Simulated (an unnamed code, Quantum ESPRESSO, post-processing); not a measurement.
# Calculated records

Some values are withheld and marked by numbers in brackets.

## Ballistic transmission: Pd(111) with one reversed stacking step (an intrinsic fault)

The cell holds 20 atoms: 20 Pd. Cell: a = 2.786 Å, b = 2.786 Å, c = 45.495 Å, α = 90.0°, β = 90.0°, γ = 60.0°. It derives from Pd. Regions: left lead, 9 atoms (9 Pd); channel, 2 atoms (2 Pd); right lead, 9 atoms (9 Pd). The structure is stacked along c, and the current runs across the ab planes.

* method: plane-wave DFT, PBE, GBRV ultrasoft pseudopotentials (and 2 further levels or steps)
* program: Quantum ESPRESSO 7.5, the unnamed code and post-processing
* settings of one run: cutoff 40 Ry, smearing, Marzari-Vanderbilt smearing, smearing width 0.01 Ry, SCF threshold 1.00e-7 Ry, gbrv-pbe-1.5 potentials, 10×10×1 k-mesh, mpi ranks 4, pools 4, omp threads 1
* notes: The program’s warnings: large negative density. The geometry is as built, not relaxed, and the leads are short.
* conductance by pwcond, in doubt: [2]
* conductance by the unnamed code: [1]

Fill in the bracketed values.

[1] conductance by the unnamed code (Pd(111) with one reversed stacking step (an intrinsic fault)): 0.741 G₀. pwcond (PBE, GBRV ultrasoft) gives 0.864 G₀ and the unnamed code (PAW) 0.741 G₀ a cell at the Fermi level; the pwcond value is in doubt, since it shows channel counts that differ from the second code's on over 12 % of the mesh's weight.
[2] conductance by pwcond, in doubt (Pd(111) with one reversed stacking step (an intrinsic fault)): 0.864 G₀. pwcond (PBE, GBRV ultrasoft) gives 0.864 G₀ and the unnamed code (PAW) 0.741 G₀ a cell at the Fermi level; the pwcond value is in doubt, since it shows channel counts that differ from the second code's on over 12 % of the mesh's weight.

Wall times in the study that this comes from, which may hold more runs than are used here (PBE, Pd, 20 atoms), on shared hosts:

| program | run | k-mesh | cutoff | hardware | runs | wall time |
| --- | --- | --- | --- | --- | --- | --- |
| unnamed code | SCF and transmission | 10×10×1 | 420 eV | 4 threads of Arm Neoverse V2 | 1 | 20 s |

Each time is that of one step. Some steps read the files of earlier runs, which need not all be listed here.

[Hosts, paths, dates, database ids (printed as entryN), source tags and the programs' standing remarks are cut or masked in the printed files.]

[Maps of the electrostatic potential energy from the unnamed code leave out the sawtooth potential of an applied field or a dipole correction, so their vacuum need not be flat; planar profiles and work functions include it.]
